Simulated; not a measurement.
# 1T-ZnBr2 monolayer in a perpendicular field

Aim: how the 1T-ZnBr2 monolayer screens a field along its normal, and what the field does to its bands. A positive field points along +c.

Main program and level: unnamed code; plane-wave DFT, PBE-D3(BJ), built-in PAW.

This is a report of a sequence of runs, with most program output left out.

## Step 1: Set-up

The cell holds 3 atoms: 2 Br and 1 Zn. Its edges and angles: a = 3.315 Å, b = 3.315 Å, c = 36.627 Å, α = 90.0°, β = 90.0°, γ = 120.0°. Vacuum lies along c.

## Step 2: Relaxing the slab

The starting cell is a guess, so the in-plane lattice and the atoms are relaxed first, with the slab cut off from its images along the normal.

input.yaml

```yaml
crystal:
  lattice:
    - [3.314594, 0.0, 0.0]
    - [-1.657297, 2.8705226072, 0.0]
    - [0.0, 0.0, 36.6266327694]
  atoms:
    - { symbol: Br, position: [0.6666666667, 0.3333333333, 0.461412877] }
    - { symbol: Zn, position: [0.0, 0.0, 0.5] }
    - { symbol: Br, position: [0.3333333333, 0.6666666667, 0.538587123] }
  periodic: [true, true, false]
kpoints:
  mp_grid: { grid: [12, 12, 1] }
hamiltonian:
  xc: pbe
  dispersion: d3bj
scf:
  occupations: { method: fermi_dirac, width: 0.05 }
  convergence: { dr2_threshold: 1.0e-09 }
relax:
  f_tol: 0.004
  max_steps: 90
  cell: {}
output:
  write_potential: true
  write_density: true
  volumetric_format: npy
```

On the command line:

```sh
$ dft run input.yaml --threads 2 --pin off --max-ram 3072MiB --backend cpu --events-out ev --progress --plain --runs-dir out
```

It took 17 s on 2 threads of AMD EPYC 9R45, shared host; peak memory 0.74 GiB; 32 s of CPU time.

Relaxation path:

| step | energy less that of the first step (eV) | largest force component (eV/Å) | volume (Å³) |
| --- | --- | --- | --- |
| 1 | 0.0000 | 2.7651 | 348.49 |
| 2 | -1.0721 | 0.5159 | 383.50 |
| 3 | -1.3090 | 0.3051 | 419.98 |
| 4 | -1.3498 | 0.0739 | 437.86 |
| 5 | -1.3514 | 0.0108 | 441.94 |
| 6 | -1.3514 | 0.0007 | 442.15 |
| 7* | -1.3627 | 0.0039 | 442.15 |
| 8 | -1.3630 | 0.0018 | 444.39 |
| 9* | -1.3631 | 0.0019 | 444.39 |

Relaxation steps marked * repeat the geometry before them on a plane-wave basis chosen anew for their cell, so energy and pressure can jump there.

Forces are held to the 12 operations that the run works with; a distortion that breaks them can't arise in this run.

| cell as run | before | after | change |
| --- | --- | --- | --- |
| a (Å) | 3.315 | 3.743 | +12.9 % |
| b (Å) | 3.315 | 3.743 | +12.9 % |

The atoms that moved most (Å, along periodic axes as changes of fractional coordinates times the final cell, across vacuum about the mean position):

| atom | dx | dy | dz | length |
| --- | --- | --- | --- | --- |
| Br3 | 0.000 | 0.000 | 0.080 | 0.080 |
| Br1 | 0.000 | 0.000 | -0.080 | 0.080 |

The relaxed structure:

```cif
data_structure
_symmetry_space_group_name_H-M 'P 1'
_symmetry_Int_Tables_number 1
_cell_length_a 3.7430
_cell_length_b 3.7430
_cell_length_c 36.6266
_cell_angle_alpha 90.000
_cell_angle_beta 90.000
_cell_angle_gamma 120.000
_cell_volume 444.39
loop_
_atom_site_label
_atom_site_type_symbol
_atom_site_fract_x
_atom_site_fract_y
_atom_site_fract_z
_atom_site_occupancy
Br1 Br 0.66667 0.33333 0.45923 1
Zn2 Zn 0.00000 0.00000 0.50000 1
Br3 Br 0.33333 0.66667 0.54077 1
```

Numbers from this step:

```yaml
gap_on_the_k_mesh: 3.476 eV
```

The lattice constant a goes from 3.315 to 3.743 Å.

## Step 3: Atoms held, field 0

A sawtooth potential applies the field, turning back in the middle of the vacuum. With the dipole correction the typed value is the field outside the slab. The induced dipole is small, so the SCF threshold is tight.

The cell differs from the one that the last finished run ended in (c 36.627 → 20.986 Å).

input.yaml

```yaml
crystal:
  lattice:
    - [3.7429817512, 0.0, 0.0]
    - [-1.8714908756, 3.2415172825, 0.0]
    - [0.0, 0.0, 20.986337316]
  atoms:
    - { symbol: Br, position: [0.6666666667, 0.3333333333, 0.4288504404] }
    - { symbol: Zn, position: [0.0, 0.0, 0.5] }
    - { symbol: Br, position: [0.3333333333, 0.6666666667, 0.5711495596] }
kpoints:
  mp_grid: { grid: [18, 18, 1] }
  band_path:
    path: [[0, 0, 0], [0.5, 0, 0], [0.33333333, 0.33333333, 0], [0, 0, 0]]
    npoints: 16
hamiltonian:
  xc: pbe
  dispersion: d3bj
scf:
  occupations: { method: fermi_dirac, width: 0.02585 }
  convergence: { dr2_threshold: 1.0e-10 }
efield:
  axis: 3
  dipole_correction: true
  ramp_position: 0.97
  ramp_width: 0.06
  amplitude: 0
output:
  dos: { projected: true, e_range: [-6, 5] }
  write_potential: true
  write_density: true
  volumetric_format: npy
  elf: true
```

The job ended after 5 s (2 threads; peak memory 0.57 GiB; 9.7 s of CPU time).

This step gave:

```
gap on the k-mesh                  : 3.474 eV
dipole along the normal            : 8.28e-7 e·Å
gap along the path                 : 3.475 eV
smallest direct gap along the path : 3.626 eV
ionisation energy, upper face      : 6.975 eV
electron affinity, upper face      : 3.500 eV
gap, the smaller of path and mesh  : 3.474 eV
```

Running mean over a fixed 2.8 Å (it still follows the layers) of the planar mean; the ramp of the sawtooth is left out. The electron's electrostatic potential energy less the Fermi level by z:

| z (Å) | electron's electrostatic potential energy less the Fermi level (eV) |
| --- | --- |
| 3.0 | 5.22 |
| 3.5 | 5.22 |
| 4.0 | 5.22 |
| 4.5 | 5.22 |
| 5.0 | 5.22 |
| 5.5 | 5.21 |
| 6.0 | 5.19 |
| 6.5 | 5.06 |
| 7.0 | 4.46 |
| 7.5 | 2.41 |
| 8.0 | -0.190 |
| 8.5 | -1.99 |
| 9.0 | -3.75 |
| 9.5 | -5.46 |
| 10.0 | -5.90 |
| 10.5 | -5.71 |
| 11.0 | -5.90 |
| 11.5 | -5.43 |
| 12.0 | -3.70 |
| 12.5 | -1.95 |
| 13.0 | -0.124 |
| 13.5 | 2.48 |
| 14.0 | 4.50 |
| 14.5 | 5.07 |
| 15.0 | 5.19 |
| 15.5 | 5.21 |
| 16.0 | 5.22 |
| 16.5 | 5.22 |
| 17.0 | 5.22 |
| 17.5 | 5.22 |
| 18.0 | 5.22 |

The density of states has structure finer than the step of the table below, so its rows give means over 0.5 eV, whole bins alone (the curve runs from -6 to 3.7 eV). Peaks (eV: height): -5.83: 15.4, -5.34: 4.50, -3.46: 12.6, -2.53: 8.91, -2.33: 9.86, -2.25: 13.7, -2.11: 14.6.

Table of density of states by energy, zero at the Fermi level of the run, which the smearing sets inside the gap; means over each step:

| energy (eV) | density of states (states/eV a cell) |
| --- | --- |
| -5.5 | 2.28 |
| -5.0 | 1.12 |
| -4.5 | 1.70 |
| -4.0 | 1.77 |
| -3.5 | 3.78 |
| -3.0 | 2.06 |
| -2.5 | 5.17 |
| -2.0 | 4.86 |
| -1.5 | 0 |
| -1.0 | 0 |
| -0.5 | 0 |
| 0.0 | 0 |
| 0.5 | 0 |
| 1.0 | 0 |
| 1.5 | 0.0187 |
| 2.0 | 1.22 |
| 2.5 | 2.54 |
| 3.0 | 0.0293 |

Projected DOS per atom over height of the atomic layer and energy from the Fermi level. Layers: Br Zn Br from below.

Ten even steps from '_' (0.00 states/eV) to '@' (3.08 states/eV), each cell a mean:
```
______
______
..==..
__::__
______
______
______
______
______
______
______
______
--__--
@@__@@
==__==
--__--
++__++
::__::
::__::
::__::
......
::--::
```
Columns: height of the atomic layer (Å) from 9 to 12.0; rows upwards: energy from the Fermi level (eV) from -5.96 to 3.67.

The electronic bands at the labelled points (eV, zero at the Fermi level of the run, which the smearing sets inside the gap):

| point | band 10 | band 11 | band 12 | band 13 | band 14 | band 15 | band 16 | band 17 |
| --- | --- | --- | --- | --- | --- | --- | --- | --- |
| Γ | -2.05 | -2.05 | -1.78 | -1.78 | 1.85 | 3.79 | 4.91 | 4.93 |
| halfway | -3.09 | -2.76 | -2.40 | -1.83 | 2.58 | 4.49 | 5.53 | 5.78 |
| M | -3.45 | -3.29 | -2.25 | -1.98 | 1.72 | 4.58 | 6.05 | 6.15 |
| halfway | -3.90 | -3.55 | -2.39 | -2.23 | 2.23 | 5.43 | 6.15 | 6.58 |
| K | -4.43 | -4.08 | -2.39 | -2.39 | 2.52 | 5.90 | 5.90 | 7.73 |
| halfway | -3.68 | -2.72 | -2.39 | -2.13 | 2.74 | 5.18 | 5.29 | 6.18 |
| Γ | -2.05 | -2.05 | -1.78 | -1.78 | 1.85 | 3.79 | 4.91 | 4.93 |

ELF in the ca plane at fractional y = 0.000, with atoms of Zn within 0.2 Å of it. It is the smooth field of the valence electrons, not physical close to the nuclei.

Values, 6 rows by 16 columns, each cell a mean:
```
0.00 0.00 0.00 0.00 0.00 0.00 0.03 0.12 0.09 0.09 0.11 0.03 0.00 0.00 0.00 0.00
0.00 0.00 0.00 0.00 0.00 0.04 0.30 0.50 0.20 0.20 0.50 0.30 0.04 0.00 0.00 0.00
0.00 0.00 0.00 0.00 0.00 0.12 0.59 0.77 0.35 0.35 0.77 0.59 0.12 0.00 0.00 0.00
0.00 0.00 0.00 0.00 0.00 0.10 0.54 0.73 0.32 0.32 0.73 0.54 0.10 0.00 0.00 0.00
0.00 0.00 0.00 0.00 0.00 0.02 0.18 0.34 0.16 0.16 0.34 0.18 0.02 0.00 0.00 0.00
0.00 0.00 0.00 0.00 0.00 0.00 0.02 0.09 0.07 0.07 0.09 0.02 0.00 0.00 0.00 0.00
```
Columns run along c (16.0 Å, from fractional 0.08 to 0.85 of the cell), rows up along a (3.7 Å). Atoms in or near the plane, at fractional coordinates: Zn at (0.50, 0.00).

Electrostatic potential energy in the ca plane at fractional y = 0.000, with atoms of Zn within 0.2 Å of it. With pseudopotentials it is smooth inside the atoms' cores, unlike the true potential.

Ten even steps from '0' (-25 eV) to '9' (3 eV), each cell a mean:
```
99999999999999999999972000068999999999999999
99999999999999999999986100378999999999999999
99999999999999999999888766788899999999999999
99999999999999999998788888887889999999999999
99999999999999999987778899877789999999999999
99999999999999999988778888887789999999999999
99999999999999999998888877888899999999999999
99999999999999999999987423688999999999999999
99999999999999999999984000168999999999999999
99999999999999999999972000058999999999999999
```
Columns run along c (16.0 Å, from fractional 0.08 to 0.85 of the cell; values clipped at the 3rd and 97th percentile), rows up along a (3.7 Å). Atoms in or near the plane, at fractional coordinates: Zn at (0.50, 0.00).

Valence density in the ca plane at fractional y = 0.000, with atoms of Zn within 0.2 Å of it. It is the smooth field of the valence electrons, not physical close to the nuclei.

Values in units of 1e0 e/Å³, 6 rows by 16 columns, each cell a mean:
```
0.0 0.0 0.0 0.0 0.0 0.0 0.0 0.1 4.0 4.0 0.1 0.0 0.0 0.0 0.0 0.0
0.0 0.0 0.0 0.0 0.0 0.0 0.1 0.2 0.3 0.3 0.2 0.1 0.0 0.0 0.0 0.0
0.0 0.0 0.0 0.0 0.0 0.0 0.1 0.4 0.2 0.2 0.4 0.1 0.0 0.0 0.0 0.0
0.0 0.0 0.0 0.0 0.0 0.0 0.1 0.3 0.2 0.2 0.3 0.1 0.0 0.0 0.0 0.0
0.0 0.0 0.0 0.0 0.0 0.0 0.0 0.1 0.5 0.5 0.1 0.0 0.0 0.0 0.0 0.0
0.0 0.0 0.0 0.0 0.0 0.0 0.0 0.1 7.8 7.8 0.1 0.0 0.0 0.0 0.0 0.0
```
Columns run along c (16.0 Å, from fractional 0.08 to 0.85 of the cell), rows up along a (3.7 Å). Atoms in or near the plane, at fractional coordinates: Zn at (0.50, 0.00).

The gap is 3.47 eV, with the valence edge 6.97 eV and the conduction edge 3.50 eV under the upper vacuum level.

## Step 4: Atoms held, field 0.1 V/Å

Changes to input.yaml since step 3:

```diff
@@ -25,5 +25,4 @@
   ramp_width: 0.06
-  amplitude: 0
+  amplitude: 0.1
 output:
-  dos: { projected: true, e_range: [-6, 5] }
   write_potential: true
@@ -31,2 +30 @@
   volumetric_format: npy
-  elf: true
```

It took 5.3 s on 2 threads; peak memory 0.56 GiB.

The dipole is 0.0310 e·Å, and the gap 3.474 eV.

## Step 5: Atoms held, field -0.1 V/Å

Changes to input.yaml since step 4:

```diff
@@ -25,3 +25,3 @@
   ramp_width: 0.06
-  amplitude: 0.1
+  amplitude: -0.1
 output:
```

The job ended after 5.2 s (2 threads; peak memory 0.56 GiB; 10 s of CPU time).

The dipole is -0.0310 e·Å, and the gap 3.474 eV.

## Step 6: Response, atoms held

This step: plane-wave DFT, PBE-D3(BJ), built-in PAW; response to a field along the normal, atoms held.

The dipoles give the slope, and the difference of two potentials shows where the field is screened.

This step gave:

- equivalent conductor thickness p/(ε₀AE): 4.617 Å
- distance between the outer atoms: 2.986 Å

Table of dipole of the cell by applied field:

| applied field (V/Å) | dipole of the cell (e·Å) |
| --- | --- |
| -0.1000 | -0.0310 |
| 0.0000 | 8.3e-7 |
| 0.1000 | 0.0310 |

Local field over the applied field, running mean. From the potentials at -0.1 and 0.1 V/Å; running mean over 2.5 Å. Table of local field over applied field by z:

| z (Å) | local field over applied field |
| --- | --- |
| 4.08 | 1.000 |
| 4.52 | 0.999 |
| 4.96 | 0.998 |
| 5.39 | 0.994 |
| 5.83 | 0.983 |
| 6.27 | 0.956 |
| 6.70 | 0.898 |
| 7.14 | 0.793 |
| 7.58 | 0.654 |
| 8.02 | 0.503 |
| 8.45 | 0.355 |
| 8.89 | 0.242 |
| 9.33 | 0.179 |
| 9.76 | 0.158 |
| 10.20 | 0.150 |
| 10.78 | 0.150 |
| 11.22 | 0.158 |
| 11.66 | 0.179 |
| 12.10 | 0.242 |
| 12.53 | 0.356 |
| 12.97 | 0.503 |
| 13.41 | 0.654 |
| 13.85 | 0.793 |
| 14.28 | 0.898 |
| 14.72 | 0.956 |
| 15.16 | 0.983 |
| 15.59 | 0.994 |
| 16.03 | 0.998 |
| 16.47 | 0.999 |
| 16.91 | 1.000 |

Electrons, planar mean, per unit field. Table of induced electron density by z:

| z (Å) | induced electron density (e/Å³ per V/Å) |
| --- | --- |
| 4.08 | 8.4e-7 |
| 4.37 | 1.8e-6 |
| 4.81 | 5.6e-6 |
| 5.10 | 1.2e-5 |
| 5.54 | 3.5e-5 |
| 5.83 | 7.2e-5 |
| 6.12 | 1.4e-4 |
| 6.56 | 3.8e-4 |
| 6.85 | 6.9e-4 |
| 7.14 | 0.00123 |
| 7.58 | 0.00253 |
| 7.87 | 0.00343 |
| 8.31 | 0.00301 |
| 8.60 | 0.00167 |
| 8.89 | 0.00101 |
| 9.33 | 2.6e-4 |
| 9.62 | -8.5e-4 |
| 9.91 | -0.00153 |
| 10.35 | -4.0e-4 |
| 10.64 | 4.0e-4 |
| 11.08 | 0.00153 |
| 11.37 | 8.5e-4 |
| 11.66 | -2.6e-4 |
| 12.10 | -0.00101 |
| 12.39 | -0.00167 |
| 12.68 | -0.00301 |
| 13.12 | -0.00343 |
| 13.41 | -0.00253 |
| 13.85 | -0.00123 |
| 14.14 | -6.9e-4 |
| 14.43 | -3.8e-4 |
| 14.87 | -1.4e-4 |
| 15.16 | -7.2e-5 |
| 15.45 | -3.5e-5 |
| 15.89 | -1.2e-5 |
| 16.18 | -5.6e-6 |
| 16.61 | -1.8e-6 |
| 16.91 | -8.3e-7 |

The smaller of the gaps on the path and on the k-mesh, counted as 0 under 0.03 eV; in a wide-gap layer a fall can come from a state in the tilted vacuum. The gap stays at 3.47 eV for applied field from -0.1 to 0.1 V/Å.

By hand: between -0.1 and 0.1 V/Å the dipole changes by 0.06191 e·Å, a slope of 0.3096 e·Å²/V. A perfect conductor of thickness t has p = ε₀AEt, so t = 180.95 × 0.3096 / 12.133 = 4.62 Å (e/ε₀ = 180.95 V·Å, A in Å²).

The induced dipole is that of a conductor 4.62 Å thick.

## Step 7: What came out

```
gap without field                          : 3.47 eV
ionisation energy, upper face              : 6.97 eV
electron affinity, upper face              : 3.50 eV
equivalent conductor thickness, atoms held : 4.62 Å
```

In words: The induced dipole equals that of a perfect conductor 4.62 Å thick, while the outer atoms lie 2.99 Å apart; an out-of-plane ε follows only once a thickness t is chosen, by 1 − 1/ε = 4.62 Å / t. The gap stays within 0.01 eV of 3.47 eV over the fields run, up to 0.1 V/Å in size. Semilocal functionals give gaps that are too small, and excitons are not included. Spin-orbit coupling is left out.

[Logs are printed without paths, hosts, clocks, repeated set-up lines and the standing remarks that a program may print on its own settings, such as how far it seeks lower states.]

[Hosts, paths, dates, database ids (printed as entryN), source tags and the programs' standing remarks are cut or masked in the printed files.]

[Maps of the electrostatic potential energy from the program leave out the sawtooth potential of an applied field or a dipole correction, so their vacuum need not be flat; planar profiles and work functions include it.]

[The density of states shown here was stored with 400 of the rows of the run's finer table, so its peaks can read low, often by over a quarter, or be missed, and its means over a window can be off by a tenth or more.]
